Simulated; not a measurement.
**Simulated STM of V monolayer on Mo(100), started ferromagnetic**

Aim: Tersoff-Hamann images and vacuum spectra of V monolayer on Mo(100), started ferromagnetic.

Main program and level: unnamed code; plane-wave DFT, PBE, built-in PAW, in the first sound run; inputs show where later runs differ.

## 1. The starting structure

The cell holds 12 atoms: 10 Mo and 2 V. Cell: a = 4.455 Å, b = 4.455 Å, c = 24.869 Å, α = 90.0°, β = 90.0°, γ = 90.0°. Vacuum lies along c.

## 2. Relaxing the slab

The structure is relaxed first, because levels and dipoles at a surface follow the positions of the outer atoms.

input.yaml reads:

```yaml
crystal:
  lattice:
    - [4.4547727215, 0.0, 0.0]
    - [0.0, 4.4547727215, 0.0]
    - [0.0, 0.0, 24.8688636364]
  atoms:
    - { symbol: Mo, position: [0.0, 0.5, 0.3417928589] }
    - { symbol: Mo, position: [0.5, 0.0, 0.3417928589] }
    - { symbol: Mo, position: [0.0, 0.0, 0.4051250651] }
    - { symbol: Mo, position: [0.5, 0.5, 0.4051250651] }
    - { symbol: Mo, position: [0.0, 0.5, 0.4684572713] }
    - { symbol: Mo, position: [0.5, 0.0, 0.4684572713] }
    - { symbol: Mo, position: [0.0, 0.0, 0.5317894775] }
    - { symbol: Mo, position: [0.5, 0.5, 0.5317894775] }
    - { symbol: Mo, position: [0.0, 0.5, 0.5951216837] }
    - { symbol: Mo, position: [0.5, 0.0, 0.5951216837] }
    - { symbol: V, position: [0.0, 0.0, 0.6582071411], spin: 3.0 }
    - { symbol: V, position: [0.5, 0.5, 0.6582071411], spin: 3.0 }
magnetization:
  spin_polarized: true
kpoints:
  mp_grid: { grid: [6, 6, 1] }
hamiltonian:
  xc: pbe
scf:
  occupations: { method: fermi_dirac, width: 0.1 }
  convergence: { dr2_threshold: 1.0e-08 }
efield:
  axis: 3
  dipole_correction: true
  ramp_position: 0.97
  ramp_width: 0.06
relax:
  f_tol: 0.015
  max_steps: 90
  constraints: [{ sites: [0, 1, 2, 3] }]
output:
  write_potential: true
  write_density: true
  volumetric_format: npy
```

Command:

```console
$ dft run input.yaml --threads 4 --pin off --max-ram 6144MiB --backend cpu --events-out ev --progress --plain --runs-dir out
```

Numbers of over 12 decimals in the logs are rounded to 6 here.

The program printed:

```text
Engine: dft, aarch64-unknown-linux-gnu
Pseudopotentials: kind: paw
Pseudopotential: Mo, paw, valence charge 14, recommended cutoff 420 eV (normal), Mo.paw
Pseudopotential: V, paw, valence charge 13, recommended cutoff 420 eV (normal), V.paw
Functional definition: PBE
  parameter kappa = 0.804
  parameter beta = 0.066725
  exchange = pbe_x(kappa = kappa, mu = beta*pi^2/3)
  correlation = pbe_c(beta = beta)
Crystal: 12 atoms, lattice volume = 493.523 Å³
Basis set: ecut = 420 eV, 9723 PW (Γ), exchange–correlation on 60×60×360 points (8 copies of the dense FFT grid, shifted against one another)
Bands: 104, of which v1, the nominal top of the filled ones, is band 83 counted from 1 (82 counted from 0)
Symmetry: 16 space group operations
k-points: 10 of 36
Non-local potential: Mo, projectors of the file, l = 0: 3, l = 1: 2, l = 2: 2, l = 3: 1
Non-local potential: V, projectors of the file, l = 0: 3, l = 1: 2, l = 2: 3, l = 3: 1
PAW form: soft (Blöchl's): semilocal exchange-correlation on the pseudo side does not see the compensation charge
PAW one-centre angular grid: Mo, 590 points (default); XC on 64 Gauss nodes
PAW one-centre angular grid: V, 590 points (default); XC on 64 Gauss nodes
Initial density: superposition of atomic densities (neutral atoms: chi_scale 0, normalization atom)
Starting moments: Σ|m| = 6 μB on 2 of 12 sites
Initial wavefunctions: pseudopotential atomic-orbital guess
Functional: x = pbe(κ = 0.804, μ = 0.219515), c = pbe(β = 0.066725)
SCF iter   1: F=—  HF=-55386.414457 eV  |F-HF|=—  |Δ(HF+E_count)|=         —  Δρ=3.61e-2 (↑3.61e-2 ↓3.56e-2)  dr2=1.33e2  dr2_m=7.28e-1  M=4.008 μB ∫|m|=5.556 μB  β_m=0.90  ethr=3.10e-3  p=-0.000 e·Å  D=-4.82e-7 V/Å  ΔV_dip=0.00 eV  dr2_dipole=3.48e1  V_vac-E_F(+/−)=6.26/6.26 eV  ⟨swp⟩=9.3  Hψ=9954  notcnv=0
Mixer restart at iter 1: flushing history
efield: sawtooth ramp at fractional position 0.9700 (set: `efield.ramp_position`, or a place that a band, a saddle search or an elastic batch's reference lends), width 0.0600; the density the first Hamiltonian is built on has a dipole p = -0.000 e·Å; the dipole correction subtracts the counter field D = -4.82e-7 V/Å, which shifts the + side's vacuum level by +0.00 eV against the − side's; the planar-averaged density in the ramp window peaks in size at 3.1e-6 e/Å³
preconditioner: auto → LDOS  [metal: Δε(μ)=0.027 eV  Ē_g=4.464 eV  σ=0.100 eV  W_gap=0.07  n_scr=114 (ndim 8)  ℏωp=14.0 eV  f_vac=0.531  D(μ)=11.46/eV (n_scr^D=72)]
spin=Collinear: LDOS preconditioning applied to the charge; magnetization (m = ρ↑ − ρ↓) channel mixes plain (no charge-response kernel on spin).
SCF iter   2: F=—  HF=-55379.681617 eV  |F-HF|=—  |Δ(HF+E_count)|=    6.73e0  Δρ=2.10e-2 (↑2.10e-2 ↓2.09e-2)  dr2=5.00e1  dr2_m=4.80e-2  M=3.750 μB ∫|m|=5.617 μB  β_m=0.48  ethr=3.10e-3  p=-0.016 e·Å  D=-5.75e-3 V/Å  ΔV_dip=0.14 eV  dr2_dipole=1.24e1  V_vac-E_F(+/−)=5.27/5.13 eV  ⟨swp⟩=4.0  Hψ=4738  notcnv=0  defer=1
density mixer auto → msr1: a metal under ldos (density of states about μ 1.94 of a free-electron gas's, 114 screened modes)
SCF iter   3: F=—  HF=-55377.161956 eV  |F-HF|=—  |Δ(HF+E_count)|=    2.52e0  Δρ=7.58e-3 (↑6.07e-3 ↓7.58e-3)  dr2=9.15e-1  dr2_m=9.00e-2  M=3.462 μB ∫|m|=5.592 μB  β_m=0.62  ethr=3.10e-3  p=-0.019 e·Å  D=-7.09e-3 V/Å  ΔV_dip=0.18 eV  dr2_dipole=4.76e-1  V_vac-E_F(+/−)=3.69/3.51 eV  ⟨swp⟩=4.3  Hψ=4823  notcnv=0
SCF iter   4: F=—  HF=-55377.402219 eV  |F-HF|=—  |Δ(HF+E_count)|=   2.40e-1  Δρ=2.58e-3 (↑2.58e-3 ↓2.57e-3)  dr2=2.24e-1  dr2_m=5.96e-3  M=3.504 μB ∫|m|=5.468 μB  β_m=0.71  ethr=5.52e-4  p=0.028 e·Å  D=1.02e-2 V/Å  ΔV_dip=-0.25 eV  dr2_dipole=7.22e-3  V_vac-E_F(+/−)=3.67/3.92 eV  ⟨swp⟩=2.9  Hψ=3272  notcnv=0
SCF iter   5: F=—  HF=-55377.469723 eV  |F-HF|=—  |Δ(HF+E_count)|=         —  Δρ=2.70e-3 (↑2.70e-3 ↓1.78e-3)  dr2=1.91e-2  dr2_m=2.09e-2  M=3.360 μB ∫|m|=5.147 μB  β_m=0.71  ethr=1.35e-4  p=0.041 e·Å  D=1.52e-2 V/Å  ΔV_dip=-0.38 eV  dr2_dipole=2.31e-3  V_vac-E_F(+/−)=3.54/3.92 eV  ⟨swp⟩=2.0  Hψ=2975  notcnv=0
SCF iter   6: F=—  HF=-55377.470620 eV  |F-HF|=—  |Δ(HF+E_count)|=   8.97e-4  Δρ=8.35e-4 (↑7.01e-4 ↓8.35e-4)  dr2=3.09e-3  dr2_m=2.23e-3  M=3.381 μB ∫|m|=5.103 μB  β_m=0.79  ethr=1.15e-5  p=0.045 e·Å  D=1.63e-2 V/Å  ΔV_dip=-0.41 eV  dr2_dipole=1.27e-4  V_vac-E_F(+/−)=3.50/3.91 eV  ⟨swp⟩=3.3  Hψ=4331  notcnv=0
SCF iter   7: F=—  HF=-55377.471207 eV  |F-HF|=—  |Δ(HF+E_count)|=   5.87e-4  Δρ=5.69e-4 (↑5.69e-4 ↓3.14e-4)  dr2=2.31e-3  dr2_m=7.70e-4  M=3.365 μB ∫|m|=5.041 μB  β_m=0.90  ethr=1.86e-6  p=0.045 e·Å  D=1.66e-2 V/Å  ΔV_dip=-0.41 eV  dr2_dipole=5.35e-5  V_vac-E_F(+/−)=3.51/3.92 eV  ⟨swp⟩=2.5  Hψ=3493  notcnv=0
SCF iter   8: F=—  HF=-55377.471239 eV  |F-HF|=—  |Δ(HF+E_count)|=   3.21e-5  Δρ=1.22e-4 (↑8.79e-5 ↓1.22e-4)  dr2=9.88e-4  dr2_m=2.98e-5  M=3.361 μB ∫|m|=5.002 μB  β_m=0.84  ethr=1.39e-6  p=0.045 e·Å  D=1.67e-2 V/Å  ΔV_dip=-0.41 eV  dr2_dipole=4.77e-4  V_vac-E_F(+/−)=3.53/3.94 eV  ⟨swp⟩=2.0  Hψ=3551  notcnv=0
SCF iter   9: F=—  HF=-55377.471211 eV  |F-HF|=—  |Δ(HF+E_count)|=   2.81e-5  Δρ=7.53e-5 (↑7.53e-5 ↓3.68e-5)  dr2=3.35e-4  dr2_m=6.33e-6  M=3.359 μB ∫|m|=4.991 μB  β_m=0.82  ethr=5.95e-7  p=0.046 e·Å  D=1.68e-2 V/Å  ΔV_dip=-0.42 eV  dr2_dipole=1.48e-4  V_vac-E_F(+/−)=3.53/3.95 eV  ⟨swp⟩=2.0  Hψ=2744  notcnv=0
SCF iter  10: F=—  HF=-55377.471218 eV  |F-HF|=—  |Δ(HF+E_count)|=   6.30e-6  Δρ=2.17e-5 (↑2.17e-5 ↓1.68e-5)  dr2=5.17e-5  dr2_m=3.26e-7  M=3.361 μB ∫|m|=4.989 μB  β_m=0.71  ethr=2.02e-7  p=0.046 e·Å  D=1.68e-2 V/Å  ΔV_dip=-0.42 eV  dr2_dipole=1.88e-5  V_vac-E_F(+/−)=3.54/3.95 eV  ⟨swp⟩=1.9  Hψ=2733  notcnv=0
SCF iter  11: F=—  HF=-55377.471214 eV  |F-HF|=—  |Δ(HF+E_count)|=   3.40e-6  Δρ=1.11e-5 (↑1.11e-5 ↓6.35e-6)  dr2=2.84e-6  dr2_m=1.76e-7  M=3.361 μB ∫|m|=4.988 μB  β_m=0.68  ethr=3.12e-8  p=0.046 e·Å  D=1.69e-2 V/Å  ΔV_dip=-0.42 eV  dr2_dipole=7.07e-7  V_vac-E_F(+/−)=3.54/3.96 eV  ⟨swp⟩=2.0  Hψ=2951  notcnv=0
SCF iter  12: F=—  HF=-55377.471214 eV  |F-HF|=—  |Δ(HF+E_count)|=   2.10e-7  Δρ=7.38e-6 (↑7.38e-6 ↓3.05e-6)  dr2=1.01e-6  dr2_m=8.16e-8  M=3.361 μB ∫|m|=4.988 μB  β_m=0.63  ethr=1.71e-9  p=0.046 e·Å  D=1.69e-2 V/Å  ΔV_dip=-0.42 eV  dr2_dipole=4.39e-7  V_vac-E_F(+/−)=3.54/3.96 eV  ⟨swp⟩=3.4  Hψ=4034  notcnv=0
SCF iter  13: F=—  HF=-55377.471214 eV  |F-HF|=—  |Δ(HF+E_count)|=   4.17e-8  Δρ=3.39e-6 (↑3.39e-6 ↓1.40e-6)  dr2=4.19e-7  dr2_m=1.83e-8  M=3.361 μB ∫|m|=4.988 μB  β_m=0.82  ethr=6.08e-10  p=0.046 e·Å  D=1.69e-2 V/Å  ΔV_dip=-0.42 eV  dr2_dipole=2.52e-7  V_vac-E_F(+/−)=3.54/3.96 eV  ⟨swp⟩=1.9  Hψ=2320  notcnv=0
[...]
SCF iter   5: F=—  HF=-55377.759222 eV  |F-HF|=—  |Δ(HF+E_count)|=   8.47e-6  Δρ=2.75e-5 (↑2.75e-5 ↓2.15e-5)  dr2=1.17e-5  dr2_m=2.57e-6  M=2.619 μB ∫|m|=3.853 μB  β_m=0.52  ethr=3.19e-8  p=0.042 e·Å  D=1.53e-2 V/Å  ΔV_dip=-0.38 eV  dr2_dipole=5.28e-6  V_vac-E_F(+/−)=3.57/3.95 eV  ⟨swp⟩=2.5  Hψ=2885  notcnv=0
SCF iter   6: F=—  HF=-55377.759222 eV  |F-HF|=—  |Δ(HF+E_count)|=   1.40e-8  Δρ=2.22e-5 (↑2.22e-5 ↓1.48e-5)  dr2=2.35e-6  dr2_m=1.49e-6  M=2.619 μB ∫|m|=3.852 μB  β_m=0.76  ethr=7.07e-9  p=0.042 e·Å  D=1.53e-2 V/Å  ΔV_dip=-0.38 eV  dr2_dipole=8.66e-7  V_vac-E_F(+/−)=3.57/3.95 eV  ⟨swp⟩=2.0  Hψ=2471  notcnv=0
SCF iter   7: F=—  HF=-55377.759223 eV  |F-HF|=—  |Δ(HF+E_count)|=   1.64e-6  Δρ=9.00e-6 (↑9.00e-6 ↓7.35e-6)  dr2=3.40e-7  dr2_m=2.59e-7  M=2.618 μB ∫|m|=3.850 μB  β_m=0.88  ethr=1.41e-9  p=0.042 e·Å  D=1.53e-2 V/Å  ΔV_dip=-0.38 eV  dr2_dipole=2.04e-9  V_vac-E_F(+/−)=3.57/3.95 eV  ⟨swp⟩=2.7  Hψ=3085  notcnv=0
SCF iter   8: F=—  HF=-55377.759224 eV  |F-HF|=—  |Δ(HF+E_count)|=   2.90e-7  Δρ=4.42e-6 (↑4.42e-6 ↓3.30e-6)  dr2=4.38e-7  dr2_m=2.20e-8  M=2.618 μB ∫|m|=3.849 μB  β_m=0.80  ethr=2.05e-10  p=0.042 e·Å  D=1.53e-2 V/Å  ΔV_dip=-0.38 eV  dr2_dipole=3.82e-10  V_vac-E_F(+/−)=3.57/3.95 eV  ⟨swp⟩=3.0  Hψ=4359  notcnv=0
SCF iter   9: F=—  HF=-55377.759224 eV  |F-HF|=—  |Δ(HF+E_count)|=   1.99e-9  Δρ=1.81e-6 (↑1.81e-6 ↓9.89e-7)  dr2=4.47e-8  dr2_m=5.01e-9  M=2.617 μB ∫|m|=3.849 μB  β_m=0.72  ethr=2.05e-10  p=0.042 e·Å  D=1.53e-2 V/Å  ΔV_dip=-0.38 eV  dr2_dipole=2.27e-9  V_vac-E_F(+/−)=3.57/3.95 eV  ⟨swp⟩=2.4  Hψ=2968  notcnv=0
SCF iter  10: F=—  HF=-55377.759224 eV  |F-HF|=—  |Δ(HF+E_count)|=   2.28e-9  Δρ=6.52e-7 (↑6.52e-7 ↓4.23e-7)  dr2=1.11e-8  dr2_m=8.56e-10  M=2.617 μB ∫|m|=3.849 μB  β_m=0.76  ethr=2.69e-11  p=0.042 e·Å  D=1.53e-2 V/Å  ΔV_dip=-0.38 eV  dr2_dipole=3.23e-9  V_vac-E_F(+/−)=3.57/3.95 eV  ⟨swp⟩=2.9  Hψ=3167  notcnv=0
SCF iter  11: F=—  HF=-55377.759224 eV  |F-HF|=—  |Δ(HF+E_count)|=   2.55e-9  Δρ=3.52e-7 (↑2.25e-7 ↓3.52e-7)  dr2=1.65e-9  dr2_m=2.38e-10  M=2.617 μB ∫|m|=3.849 μB  β_m=0.68  ethr=6.67e-12  p=0.042 e·Å  D=1.53e-2 V/Å  ΔV_dip=-0.38 eV  dr2_dipole=5.40e-13  V_vac-E_F(+/−)=3.57/3.95 eV  ⟨swp⟩=2.5  Hψ=3026  notcnv=0
SCF iter  12: F=—  HF=-55377.759224 eV  |F-HF|=—  |Δ(HF+E_count)|=  1.02e-10  Δρ=4.72e-7 (↑4.72e-7 ↓2.16e-7)  dr2=1.28e-8  dr2_m=1.66e-10  M=2.617 μB ∫|m|=3.849 μB  β_m=0.84  ethr=1.00e-12  p=0.042 e·Å  D=1.53e-2 V/Å  ΔV_dip=-0.38 eV  dr2_dipole=5.41e-9  V_vac-E_F(+/−)=3.57/3.95 eV  ⟨swp⟩=2.7  Hψ=3391  notcnv=0
SCF iter  13: F=-55377.759224 eV  HF=-55377.759224 eV  |F-HF|=8.73e-10  |Δ(HF+E_count)|=   2.56e-9  Δρ=1.09e-7 (↑1.09e-7 ↓9.70e-8)  dr2=5.32e-10  dr2_m=4.26e-11  M=2.617 μB ∫|m|=3.849 μB  ethr=1.00e-12  p=0.042 e·Å  D=1.53e-2 V/Å  ΔV_dip=-0.38 eV  dr2_dipole=2.61e-10  V_vac-E_F(+/−)=3.57/3.95 eV  ⟨swp⟩=5.5  Hψ=10831  notcnv=0
SCF 5 converged in 13 iterations: F = -55377.759224 eV  dr2 = 5.32e-10
relax step   5: F+E_penalty+E_count = -55377.75922358 eV  Δ(F+E_penalty+E_count) = -9.039e-4 eV  max|allowed force component| = 1.079e-2 eV/Å  Δτ_max = 0.0066 Å  (13 SCF iters, accepted)
NSCF: frozen V_eff on 10 k-points
the band table was solved once a step of the walk had ended and its energy, with any forces and stress, was formed, with the checks that follow a solve (8982 applications of the Hamiltonian). They found nothing against the state; the energy, forces and stress were not computed again (output.eigenvalues in the input reference)
WARN: The output density's exchange-correlation potential varies sharply where the density is thin. Do not read a vacuum level from v_tot or v_xc, or from such a field of the output density. On a cell that repeats whose density bears no net charge and no dipole along the vacuum's axis use v_es (v_loc + v_h of the components); under efield.dipole_correction with no amplitude use v_es + v_field, which holds any externa [...]
SCF converged after 13 iterations
Magnetization: 2.6175 μB (84.3087 up, 81.6913 down)
Absolute magnetization: 3.8512 μB (∫|ρ↑−ρ↓|, with the PAW one-centre terms)
Spin contamination: 0.4813 ħ² per cell (⟨S²⟩ above its minimum at these occupations)
Per-site moments (μB) at R_I (Å): [(-0.00651787, 1.125292), (-0.00651787, 1.125292), (0.00684891, 1.123012), (0.00684891, 1.123012), (0.025363, 1.123012), (0.025363, 1.123012), (0.049543, 1.127297), (0.049543, 1.127297), (-0.207495, 1.074886), (-0.207495, 1.074886), (1.229639, 1.074886), (1.229639, 1.074886)]
Free energy (F): -55377.759224 eV
Harris-Foulkes:  -55377.759224 eV  (|F-HF|=8.73e-10)
Internal energy: -55377.342997 eV  (E = F + TS)
E sigma→0 (E₀):  -55377.551111 eV
Entropy (-TS):   -0.416226 eV (-34.686 meV/atom)
Fermi energy:    5.286518 eV
Dipole field:    D = 0.015273 V/Å  (p = 0.041656 e·Å, saw-weighted, corrected)
Work function:   Φ+ = 3.5702 eV   Φ− = 3.9500 eV
Levels:          The Fermi level and band energies are counted from a zero that moves with the ramp; work functions are not
--- Per-component energies (eV) ---
  E_band       = -3309.775928
  E_kinetic    = 5065.273305
  E_local      = -216544.089638  (includes V_loc(G=0)·N_el)
  E_nonlocal   = 1346.633566
  E_hartree    = 105633.637863
  E_xc         = -2084.522261
  E_vxc        = -2605.453097  (∫ρ·V_xc dr)
  E_paw        = -34241.249966  (= ΣΔE_a)
  E_vpaw       = -1839.598979  (= ΣTr[D̂ρ^β])
  E_aug_tail   = 0.000971  (compensation charges beyond the density's cutoff)
  E_efield     = 0.000318  (sawtooth field / dipole correction)
  E_vefield    = 0.182559  (∫n·V_field dr)
  E_ewald      = 85446.972843
  E_smearing   = -0.416226  (= −TS)
  E_closure    = 0.000000  (closes the sum)
  Σ components = -55377.759224   (vs F -55377.759224, Δ=0.00e0)
--- Forces (eV/Å), atoms counted from 1 ---
  atom   1  Mo    -0.00000000    -0.00000000     1.39949866
  atom   2  Mo     0.00000000     0.00000000     1.39949866
  atom   3  Mo    -0.00000000     0.00000000    -1.39011660
  atom   4  Mo    -0.00000000     0.00000000    -1.39011660
  atom   5  Mo     0.00000000     0.00000000    -0.01078827
  atom   6  Mo     0.00000000     0.00000000    -0.01078827
  atom   7  Mo     0.00000000    -0.00000000    -0.00675479
  atom   8  Mo     0.00000000     0.00000000    -0.00675479
  atom   9  Mo     0.00000000    -0.00000000     0.00836885
  atom  10  Mo     0.00000000     0.00000000     0.00836885
  atom  11  V      0.00000000     0.00000000    -0.00021429
  atom  12  V      0.00000000    -0.00000000    -0.00021429
  max |Σ_I F_I| component: 1.29e-5 eV/Å
--- Band table (eV; the first three rows and the last of 20) ---
  k-point 0 ↑: bands = [... 79 lower, 4.9098, 5.0704, 5.1040, 5.1040, 5.2571, 5.5748, 5.5748, 5.7246, ... 17 higher]
  k-point 1 ↑: bands = [... 79 lower, 4.7267, 4.9614, 4.9686, 5.1960, 5.2937, 5.6081, 5.7194, 5.9147, ... 17 higher]
  k-point 2 ↑: bands = [... 79 lower, 4.8585, 4.8647, 4.9977, 5.0150, 5.1833, 5.2653, 5.4776, 5.5819, ... 17 higher]
  k-point 9 ↓: bands = [... 79 lower, 4.8940, 5.2590, 5.2590, 5.5182, 5.5182, 5.8262, 5.8262, 6.2397, ... 17 higher]
--- Relaxed structure (5 steps of the walk, 5 accepted, 0 SCFs on fresh bases) ---
  F+E_penalty+E_count = -55377.75922358 eV   max|allowed force component| = 1.079e-2 eV/Å
  atoms:
    - { symbol: Mo, position: [0.0, 0.5, 0.341793] }
    - { symbol: Mo, position: [0.5, 0.0, 0.341793] }
    - { symbol: Mo, position: [0.0, 0.0, 0.4051250651] }
    - { symbol: Mo, position: [0.5, 0.5, 0.4051250651] }
    - { symbol: Mo, position: [0, 0.5, 0.468072] }
    - { symbol: Mo, position: [0.5, 0, 0.468072] }
    - { symbol: Mo, position: [0, 0, 0.531742] }
    - { symbol: Mo, position: [0.5, 0.5, 0.531742] }
    - { symbol: Mo, position: [0, 0.5, 0.596272] }
    - { symbol: Mo, position: [0.5, 0, 0.596272] }
    - { symbol: V, position: [0, 0, 0.650652] }
    - { symbol: V, position: [0.5, 0.5, 0.650652] }
```

Elapsed: 3.7 min, on 4 threads of Arm Neoverse V1, shared host; peak memory 1.7 GiB; 14 min of CPU time.

Step by step:

```tsv
step	energy less that of the first step (eV)	largest force component (eV/Å)
1	0.0000	1.2388
2	-0.2237	0.6355
3	-0.2702	0.1386
4	-0.2871	0.0823
5	-0.2880	0.0108
```

The run keeps the 16 symmetry operations that it works with, so distortions that break them were not tested.

The atoms that moved most (Å):

```tsv
atom	dx	dy	dz	length
V11	0.000	0.000	-0.188	0.188
V12	0.000	0.000	-0.188	0.188
Mo9	0.000	0.000	0.029	0.029
Mo10	0.000	0.000	0.029	0.029
Mo6	0.000	0.000	-0.010	0.010
Mo5	0.000	0.000	-0.010	0.010
```

Numbers from this step:

* energy at zero smearing: -55377.5511 eV
* total moment: 2.617 μB
* work function, upper face: 3.570 eV
* work function, lower face: 3.950 eV
* dipole along the normal: 0.04166 e·Å
* step between the vacuum levels: -0.3798 eV

Site moment by atom:

```tsv
atom	site moment (μB)
Mo1	-0.01
Mo2	-0.01
Mo3	0.01
Mo4	0.01
Mo5	0.03
Mo6	0.03
Mo7	0.05
Mo8	0.05
Mo9	-0.21
Mo10	-0.21
V11	1.23
V12	1.23
```

The relaxation took 5 steps and lowered the energy by 0.29 eV; the largest force on the free atoms ends at 0.011 eV/Å.

The work function of the upper face is 3.57 eV.

[end of part 1 of 3]

[Logs are printed without paths, hosts, clocks, repeated set-up lines and the standing remarks that a program may print on its own settings, such as how far it seeks lower states.]

[Hosts, paths, dates, database ids (printed as entryN), source tags and the programs' standing remarks are cut or masked in the printed files.]
